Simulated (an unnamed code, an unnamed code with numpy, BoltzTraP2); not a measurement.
# Band extrema and thermoelectric coefficients of ZnBr2 (invented, rutile type), part 2 of 3

How do electrons and holes move in ZnBr2 (invented, rutile type)? Find the band edges, their curvature and the transport coefficients against doping.

unnamed code; DFT PBEsol, scalar-relativistic, plane waves, PAW.

So far, gap on the ground-state mesh (eV): step 2 (a first look on a coarse mesh) 0.775; step 3 (relaxing cell and atoms, k-mesh 6×6×8, smearing width 0.02 eV) 1.79. The relaxed cell has a = 6.378, c = 3.709 Å (conventional setting).

### Step 5. Band mesh and path

A mesh of 8×8×14 points at fixed density shows where the extrema lie and feeds the interpolation.

File input.yaml:

```yaml
crystal:
  lattice:
    - [6.37813129, 0.0, 0.0]
    - [0.0, 6.37813129, 0.0]
    - [0.0, 0.0, 3.7091886573]
  atoms:
    - { symbol: Zn, position: [0.0, 0.0, 0.0] }
    - { symbol: Zn, position: [0.5, 0.5, 0.5] }
    - { symbol: Br, position: [0.3103578408, 0.3103578408, 0.0] }
    - { symbol: Br, position: [0.6896421592, 0.6896421592, 0.0] }
    - { symbol: Br, position: [0.8103578408, 0.1896421592, 0.5] }
    - { symbol: Br, position: [0.1896421592, 0.8103578408, 0.5] }
kpoints:
  mp_grid: { grid: [6, 6, 8] }
  band_path:
    path:
      - [[0.0, 0.0, 0.0], [0.0, 0.5, 0.0], [0.5, 0.5, 0.0], [0.0, 0.0, 0.0], [0.0, 0.0, 0.5], [0.0, 0.5, 0.5], [0.5, 0.5, 0.5], [0.0, 0.0, 0.5]]
      - [[0.0, 0.5, 0.0], [0.0, 0.5, 0.5]]
      - [[0.5, 0.5, 0.0], [0.5, 0.5, 0.5]]
    npoints: 8
hamiltonian:
  xc: pbesol
scf:
  occupations: { method: gaussian, width: 0.01 }
  n_extra_bands: 12
output:
  eigenvalues: true
  boltztrap: { nscf_kmesh: [8, 8, 14] }
checkpoint:
  read: start.run
  write: ck
  compress: false
  write_wavefunctions: false
  write_every: 100000
```

On the command line:

```bash
$ dft run input.yaml --threads 4 --pin off --max-ram 9216MiB --backend cpu --events-out ev --progress --plain --runs-dir out
```

Numbers of over 12 decimals in the logs are rounded to 6 here.

The log of the run:

```text
Warning: checkpoint.read: basis.xc_grid differs: saved 2, current 1 (points along each axis for each point of the dense box; where the key is left out runs that use forces, runs that use the stress, dielectric runs by a finite field, finite-displacement phonons, runs of phonons.displacement_patterns under a GGA or a meta-GGA, phonons by method: dfpt, dielectric runs by the response, runs on support functions, runs on [...]
[...]
Crystal: 6 atoms, lattice volume = 150.892 Å³
Basis set: ecut = 420 eV, 2969 PW (Γ)
Bands: 38, of which v1, the nominal top of the filled ones, is band 26 counted from 1 (25 counted from 0)
Symmetry: 16 space group operations
[...]
k-points: 50 of 288
[...]
SCF iter   3: F=-17512.162548 eV  HF=-17512.162548 eV  |F-HF|=5.82e-11  |Δ(HF+E_count)|=  3.75e-10  Δρ=6.21e-7  dr2=6.45e-10  ethr=3.12e-12  ⟨swp⟩=1.1  Hψ=4507  notcnv=0
SCF 1 converged in 3 iterations: F = -17512.162548 eV  dr2 = 6.45e-10
[...]
NSCF: frozen V_eff on 75 k-points
[...]
SCF converged after 3 iterations
Free energy (F): -17512.162548 eV
[...]
Internal energy: -17512.162548 eV  (E = F + TS)
E sigma→0 (E₀):  -17512.162548 eV
Fermi energy:    4.709657 eV
[...]
--- Band table (eV; the first three rows and the last of 50) ---
  k-point 0: bands = [... 22 lower, 3.4180, 3.4928, 3.4928, 3.8149, 5.6044, 8.3726, 9.3164, 9.3164, ... 8 higher]
  k-point 1: bands = [... 22 lower, 2.8382, 3.5283, 3.5283, 3.7334, 6.2232, 8.8768, 9.9334, 9.9438, ... 8 higher]
  k-point 2: bands = [... 22 lower, 1.8768, 3.4210, 3.4210, 3.4811, 6.7403, 9.0814, 10.0350, 10.8188, ... 8 higher]
  k-point 49: bands = [... 22 lower, 2.9611, 2.9611, 3.0012, 3.0012, 6.6883, 6.6883, 10.1399, 10.1399, ... 8 higher]
```

Run time: 9 s. Hardware: 4 threads of Intel Xeon Platinum 8488C (Sapphire Rapids), shared host; peak memory 0.65 GiB; 35 s of CPU time.

This step gave:

| Property | Result |
| --- | --- |
| free energy | -17512.1625 eV |
| energy per atom | -2918.6938 eV |

The electronic bands at the labelled points (eV, zero at the Fermi level of the run; v1 is the highest filled band, c1 the lowest empty one):

```csv
point,v4,v3,v2,v1,c1,c2,c3,c4
Γ,-1.29,-1.22,-1.22,-0.90,0.90,3.66,4.61,4.61
halfway,-1.31,-1.20,-1.17,-1.16,1.51,3.48,4.71,4.74
X,-1.39,-1.39,-1.16,-1.16,2.62,2.62,5.11,5.11
halfway,-1.58,-1.58,-1.21,-1.21,2.72,2.72,5.37,5.37
M,-1.96,-1.96,-1.25,-1.25,2.85,2.85,5.64,5.64
halfway,-1.57,-1.29,-1.24,-1.15,1.93,3.27,4.80,5.22
Γ,-1.29,-1.22,-1.22,-0.90,0.90,3.66,4.61,4.61
halfway,-2.83,-1.29,-1.29,-1.23,2.03,4.37,5.33,6.11
Z,-2.16,-2.16,-2.00,-2.00,2.61,2.61,6.19,6.19
halfway,-1.98,-1.98,-1.68,-1.68,2.75,2.75,5.09,5.09
R,-1.81,-1.81,-1.27,-1.27,2.90,2.90,4.34,4.34
halfway,-1.77,-1.77,-1.58,-1.58,2.32,2.32,5.09,5.09
A,-1.75,-1.75,-1.71,-1.71,1.98,1.98,5.43,5.43
halfway,-1.97,-1.92,-1.81,-1.38,2.45,2.69,4.53,5.96
Z,-2.16,-2.16,-2.00,-2.00,2.61,2.61,6.19,6.19
jump to X,-1.39,-1.39,-1.16,-1.16,2.62,2.62,5.11,5.11
halfway,-1.63,-1.63,-1.52,-1.52,3.08,3.08,5.02,5.02
R,-1.81,-1.81,-1.27,-1.27,2.90,2.90,4.34,4.34
jump to M,-1.96,-1.96,-1.25,-1.25,2.85,2.85,5.64,5.64
halfway,-1.84,-1.84,-1.34,-1.34,2.89,2.89,6.34,6.34
A,-1.75,-1.75,-1.71,-1.71,1.98,1.98,5.43,5.43
```

On this path the gap is direct, 1.79 eV, with the valence top at Γ and the conduction bottom at Γ.

### Step 6. Curvature at the band edges

Central differences along 13 directions give the curvature at each extremum. Two step lengths are used, which the caption names.

input.yaml, the sections that differ from step 5:

```yaml
kpoints:
  mp_grid: { grid: [6, 6, 8] }
output:
  eigenvalues: true
  eigenstates:
    kpoints:
      - [0.0, 0.0, 0.0]
      - [0.008120889, 0.0, 0.0]
      - [0.0, 0.008120889, 0.0]
      - [0.0, 0.0, 0.004722686]
      - [0.005742336, 0.005742336, 0.0]
      - [0.005742336, -0.005742336, 0.0]
      - [0.005742336, 0.0, 0.003339443]
      - [0.005742336, 0.0, -0.003339443]
      [... 151 more points cut here ...]
# crystal, hamiltonian, scf, checkpoint: as in step 5
```

The log of the run:

```text
[...]
Crystal: 6 atoms, lattice volume = 150.892 Å³
Basis set: ecut = 420 eV, 2969 PW (Γ)
Bands: 38, of which v1, the nominal top of the filled ones, is band 26 counted from 1 (25 counted from 0)
Symmetry: 16 space group operations
[...]
k-points: 50 of 288
[...]
SCF iter   3: F=-17512.162548 eV  HF=-17512.162548 eV  |F-HF|=5.82e-11  |Δ(HF+E_count)|=  3.75e-10  Δρ=6.21e-7  dr2=6.45e-10  ethr=3.12e-12  ⟨swp⟩=1.1  Hψ=4507  notcnv=0
SCF 1 converged in 3 iterations: F = -17512.162548 eV  dr2 = 6.45e-10
[...]
SCF converged after 3 iterations
Free energy (F): -17512.162548 eV
[...]
Internal energy: -17512.162548 eV  (E = F + TS)
E sigma→0 (E₀):  -17512.162548 eV
Fermi energy:    4.709657 eV
[...]
--- Band table (eV; the first three rows and the last of 50) ---
  k-point 0: bands = [... 22 lower, 3.4180, 3.4928, 3.4928, 3.8149, 5.6044, 8.3726, 9.3164, 9.3164, ... 8 higher]
  k-point 1: bands = [... 22 lower, 2.8382, 3.5283, 3.5283, 3.7334, 6.2232, 8.8768, 9.9334, 9.9438, ... 8 higher]
  k-point 2: bands = [... 22 lower, 1.8768, 3.4210, 3.4210, 3.4811, 6.7403, 9.0814, 10.0350, 10.8188, ... 8 higher]
  k-point 49: bands = [... 22 lower, 2.9611, 2.9611, 3.0012, 3.0012, 6.6883, 6.6883, 10.1399, 10.1399, ... 8 higher]
```

Elapsed: 9.4 s, on 4 threads; peak memory 0.75 GiB; 36 s of CPU time.

This step gave:

* gap: 1.790 eV
* least direct gap at the extrema: 1.790 eV

Principal masses from central differences at 0.008 and 0.03 1/Å; none where several bands meet, where no mass tensor could be fitted or where the gap at the point is too small for a parabola. Band extrema:

```csv
band,point,k1,k2,k3,valleys in the zone,degeneracy,E - E_VBM (eV),direct gap there (eV),m1 (m_e),m2 (m_e),m3 (m_e),DOS mass of one valley (m_e),conductivity mass (m_e),non-parabolicity (1/eV)
conduction,Γ,0,0,0,1,1,1.79,1.79,0.185,0.285,0.285,0.247,0.242,-
valence,Γ,0,0,0,1,1,0,1.79,0.907,0.907,2.17,1.21,1.13,-
valence,R,0,-0.5,-0.5,2,2,-0.3769,4.168,-,-,-,-,-,-
```

Cartesian directions of the cell. Directional masses, by row:

```csv
band,point,branch from the edge,offset from the edge (eV),m along 100 (m_e),m along 010 (m_e),m along 001 (m_e),m along 110 (m_e),m along 101 (m_e),m along 011 (m_e),m along 111 (m_e)
conduction,Γ,1,0,0.285,0.285,0.185,0.285,0.225,0.225,0.242
valence,Γ,1,0,0.9,0.9,2.12,0.908,1.28,1.28,1.13
valence,R,1,0,0.701,0.476,1.58,2.48,0.971,3.09,4.08
valence,R,2,0,0.701,0.476,1.58,0.32,0.971,0.414,0.395
```

The band alignment (eV, zero at the valence-band maximum):

```csv
,energy (eV)
conduction Γ,1.79
valence Γ,0.00
valence R,-0.38
valence R,-0.38
```

The refined gap is 1.790 eV, within a few meV of the value on the ground-state mesh.

### Step 7. Boltzmann transport at constant relaxation time

Boltzmann transport with one relaxation time: doping only moves the chemical potential, and τ drops out of the Seebeck and Hall coefficients.

This step: DFT PBEsol, scalar-relativistic, plane waves, PAW (unnamed code with numpy post-processing).

This step gave:

```
hole density-of-states mass at 300 K     : 1.55 m_e, all valleys
electron density-of-states mass at 300 K : 0.268 m_e, all valleys; rough where light
gap used                                 : 1.790 eV
```

Rigid bands, constant relaxation time; rows that the mesh does not resolve are left out; y agrees with x. Transport, by row, the first 40 of 46 rows:

```csv
T (K),"doping (cm^-3, + holes)",mu - E_VBM (eV),S x (uV/K),S z (uV/K),sigma/tau x (1/(Ω m s)),sigma/tau z (1/(Ω m s)),kappa_e/tau x (W/(m K s)),kappa_e/tau z (W/(m K s)),S² sigma/tau x (W/(m K² s)),S² sigma/tau z (W/(m K² s)),"R_H, B along z (cm³/C)",Lorenz number (1e-8 V²/K²),conductivity mass (m_e),minority/majority carriers,mean S with tau ~ 1/DOS (uV/K)
300,-1.00e21,2.702,-15.1,-5.6,4.56e19,4.74e19,3.38e14,3.41e14,1.04e10,1.49e9,-0.00623,2.45,0.61,1.90e-47,1.7
300,-3.00e20,2.303,-18.9,-17.9,1.96e19,2.50e19,1.42e14,1.82e14,7.04e9,8.02e9,-0.0208,2.42,0.395,3.30e-40,-2.3
300,-1.00e20,2.061,-39.4,-35,8.00e18,1.10e19,5.67e13,7.79e13,1.24e10,1.34e10,-0.0625,2.36,0.313,1.20e-35,-17.6
300,-3.00e19,1.913,-82.3,-77.5,2.58e18,3.84e18,1.71e13,2.51e13,1.75e10,2.31e10,-0.207,2.19,0.282,1.20e-32,-52.8
300,-3.00e18,1.793,-235.6,-230.6,2.64e17,4.19e17,1.53e12,2.34e12,1.46e10,2.23e10,-2.08,1.9,0.268,1.20e-29,-191.5
300,-1.00e18,1.76,-325.9,-320.8,8.81e16,1.41e17,4.99e11,7.68e11,9.36e9,1.45e10,-6.24,1.86,0.267,1.30e-28,-279
300,-1.00e17,1.698,-522.3,-517.1,8.81e15,1.41e16,4.94e10,7.62e10,2.40e9,3.78e9,-62.4,1.84,0.266,1.40e-26,-474
300,1.00e17,0.1598,747.7,773.9,2.59e15,1.17e15,1.46e10,9.44e9,1.45e9,7.00e8,57.4,2.02,1.33,1.50e-26,684.4
300,1.00e18,0.1001,549.5,575.8,2.59e16,1.17e16,1.46e11,9.44e10,7.82e9,3.87e9,5.73,2.03,1.33,1.40e-28,486.2
300,3.00e18,0.0713,455.2,481.9,7.77e16,3.50e16,4.37e11,2.84e11,1.61e10,8.14e9,1.91,2.03,1.33,1.60e-29,391.9
300,1.00e19,0.0389,352.7,380.8,2.58e17,1.17e17,1.46e12,9.49e11,3.21e10,1.69e10,0.57,2.04,1.33,1.40e-30,289.6
300,3.00e19,0.007,261.8,293.3,7.68e17,3.51e17,4.44e12,2.87e12,5.27e10,3.02e10,0.188,2.07,1.34,1.30e-31,199
300,1.00e20,-0.0352,171,210.4,2.47e18,1.20e18,1.49e13,9.72e12,7.21e10,5.30e10,0.0537,2.15,1.38,7.70e-33,109.7
300,3.00e20,-0.0879,106.7,149.1,6.58e18,3.93e18,4.30e13,3.00e13,7.48e10,8.74e10,0.015,2.26,1.48,3.30e-34,49.3
300,1.00e21,-0.1697,66.3,95.7,1.64e19,1.42e19,1.22e14,1.14e14,7.22e10,1.30e11,0.00223,2.53,1.8,4.20e-36,8.5
600,-1.00e21,2.695,-32.6,-11.6,4.58e19,4.65e19,7.07e14,6.56e14,4.87e10,6.25e9,-0.00625,2.5,0.612,4.20e-24,7.2
600,-3.00e20,2.295,-38.6,-36,1.93e19,2.46e19,2.72e14,3.44e14,2.88e10,3.19e10,-0.021,2.34,0.401,3.20e-20,-5.5
600,-1.00e20,2.051,-75.9,-70.3,7.83e18,1.07e19,1.03e14,1.39e14,4.51e10,5.27e10,-0.0627,2.19,0.321,1.10e-17,-38.3
600,-3.00e19,1.895,-144.1,-137,2.51e18,3.66e18,3.03e13,4.28e13,5.22e10,6.87e10,-0.208,1.98,0.292,7.50e-16,-100.6
600,-1.00e19,1.806,-225.1,-217.6,8.53e17,1.28e18,9.78e12,1.40e13,4.32e10,6.04e10,-0.624,1.88,0.283,1.20e-14,-177.3
600,-3.00e18,1.732,-323.4,-315.8,2.57e17,3.90e17,2.88e12,4.15e12,2.69e10,3.89e10,-2.08,1.83,0.28,1.70e-13,-273.3
600,-1.00e18,1.671,-416.5,-408.8,8.59e16,1.31e17,9.55e11,1.38e12,1.49e10,2.18e10,-6.24,1.81,0.279,1.70e-12,-365.6
600,-1.00e17,1.551,-614.2,-606.5,8.60e15,1.31e16,9.52e10,1.37e11,3.24e9,4.82e9,-62.4,1.8,0.279,1.70e-10,-562.9
600,1.00e17,0.3885,871.9,937.3,1.97e15,1.31e15,2.62e10,2.34e10,1.50e9,1.15e9,49.8,2.4,1.61,1.70e-10,783.8
600,1.00e18,0.2694,673.6,738.9,1.97e16,1.31e16,2.62e11,2.34e11,8.94e9,7.15e9,4.98,2.41,1.61,1.70e-12,585.4
600,3.00e18,0.2124,579.1,644.5,5.91e16,3.93e16,7.86e11,7.01e11,1.98e10,1.63e10,1.66,2.41,1.61,1.90e-13,490.9
600,1.00e19,0.1496,476,541.4,1.96e17,1.31e17,2.62e12,2.34e12,4.45e10,3.84e10,0.495,2.41,1.61,1.70e-14,387.7
600,3.00e19,0.0914,383.3,448.5,5.84e17,3.95e17,7.83e12,6.99e12,8.57e10,7.94e10,0.163,2.42,1.62,1.80e-15,294.7
600,1.00e20,0.0244,285.9,350.4,1.89e18,1.33e18,2.58e13,2.32e13,1.54e11,1.63e11,0.0472,2.45,1.66,1.50e-16,196.4
600,3.00e20,-0.0441,207.7,268.7,5.24e18,4.08e18,7.49e13,6.88e13,2.26e11,2.94e11,0.0142,2.51,1.74,1.30e-17,115.6
600,1.00e21,-0.1348,146.2,195,1.44e19,1.40e19,2.22e14,2.19e14,3.08e11,5.31e11,0.00323,2.58,1.98,7.00e-19,47.2
900,-3.00e20,2.282,-59.8,-53.6,1.88e19,2.39e19,3.94e14,4.73e14,6.74e10,6.87e10,-0.0212,2.27,0.412,2.70e-13,-12
900,-1.00e20,2.033,-108.6,-101.6,7.55e18,1.02e19,1.40e14,1.85e14,8.90e10,1.05e11,-0.0631,2.05,0.334,2.00e-11,-59.7
900,-3.00e19,1.862,-189,-180.7,2.42e18,3.44e18,4.16e13,5.67e13,8.66e10,1.12e11,-0.209,1.88,0.306,6.00e-10,-137.2
900,-1.00e19,1.752,-275.6,-266.9,8.23e17,1.19e18,1.37e13,1.88e13,6.25e10,8.49e10,-0.627,1.81,0.298,7.50e-9,-221.8
900,-3.00e18,1.649,-376.4,-367.6,2.48e17,3.62e17,4.07e12,5.62e12,3.52e10,4.90e10,-2.09,1.78,0.295,9.40e-8,-321.6
900,-1.00e18,1.561,-470.2,-461.3,8.29e16,1.21e17,1.35e12,1.87e12,1.83e10,2.58e10,-6.27,1.77,0.294,8.70e-7,-415.1
900,-1.00e17,1.381,-668.1,-659.3,8.30e15,1.22e16,1.36e11,1.88e11,3.71e9,5.28e9,-62.7,1.77,0.294,8.90e-5,-613
900,1.00e17,0.6578,968.8,1026,1.49e15,1.34e15,3.47e10,3.46e10,1.40e9,1.41e9,45.5,2.68,1.96,8.90e-5,825.9
900,1.00e18,0.4792,771.6,830.1,1.49e16,1.34e16,3.08e11,2.86e11,8.85e9,9.22e9,4.57,2.33,1.96,8.90e-7,660.5
```

Mean of the diagonal. Seebeck coefficient against p-type doping:

```csv
p-type doping (cm^-3),300 K (μV/K),600 K (μV/K),900 K (μV/K)
1.0e17,756,894,988
1.0e18,558,695,791
3.0e18,464,601,696
1.0e19,362,498,593
3.0e19,272,405,499
1.0e20,184,307,398
3.0e20,121,228,311
1.0e21,76.1,162,227
```

The density of states has structure finer than the step of the table below, so its rows give means over 0.1 eV, whole bins alone (the curve runs from -1.5 to 3.28 eV). Peaks (eV: height): -1.32: 12.2, -0.86: 11.9, -0.58: 12.5.

Density of states against energy, zero at the valence-band maximum; means over each step:

energy (eV), density of states (states/eV/cell) and a bar:
```
     -1.4        7.4 ####################
     -1.3        9.5 ##########################
     -1.2        5.9 ################
     -1.1        6.0 ################
     -1.0        8.1 ######################
     -0.9        9.9 ###########################
     -0.8        8.2 ######################
     -0.7        7.1 ###################
     -0.6       10.8 ##############################
     -0.5       11.0 ##############################
     -0.4       10.4 #############################
     -0.3        7.4 ####################
     -0.2        2.4 ######
     -0.1        0.9 ##
      0.0        0.1 
      0.1        0.0 
      0.2        0.0 
      0.3        0.0 
      0.4        0.0 
      0.5        0.0 
      0.6        0.0 
      0.7        0.0 
      0.8        0.0 
      0.9        0.0 
      1.0        0.0 
      1.1        0.0 
      1.2        0.0 
      1.3        0.0 
      1.4        0.0 
      1.5        0.0 
      1.6        0.0 
      1.7        0.0 
      1.8        0.0 
      1.9        0.0 
      2.0        0.1 
      2.1        0.1 
      2.2        0.1 
      2.3        0.2 
      2.4        0.2 #
      2.5        0.3 #
      2.6        0.3 #
      2.7        0.4 #
      2.8        0.5 #
      2.9        0.7 ##
      3.0        1.2 ###
      3.1        1.7 #####
      3.2        2.1 ######
```

Settings: bands on 8×8×14 points, 819 star functions (5 a point), sums on 50×50×88; no shift of the gap.

The thermal density-of-states mass of electrons, 0.27 mₑ, agrees with 0.25 mₑ from the curvature and the valley count.

(Part 2 of 3 ends here.)

[Launcher and loader lines and one remark on files are left out of these logs.]

[Logs are printed without paths, hosts, clocks, repeated set-up lines and the standing remarks that a program may print on its own settings, such as how far it seeks lower states.]

[Hosts, paths, dates, database ids (printed as entryN), source tags and the programs' standing remarks are cut or masked in the printed files.]
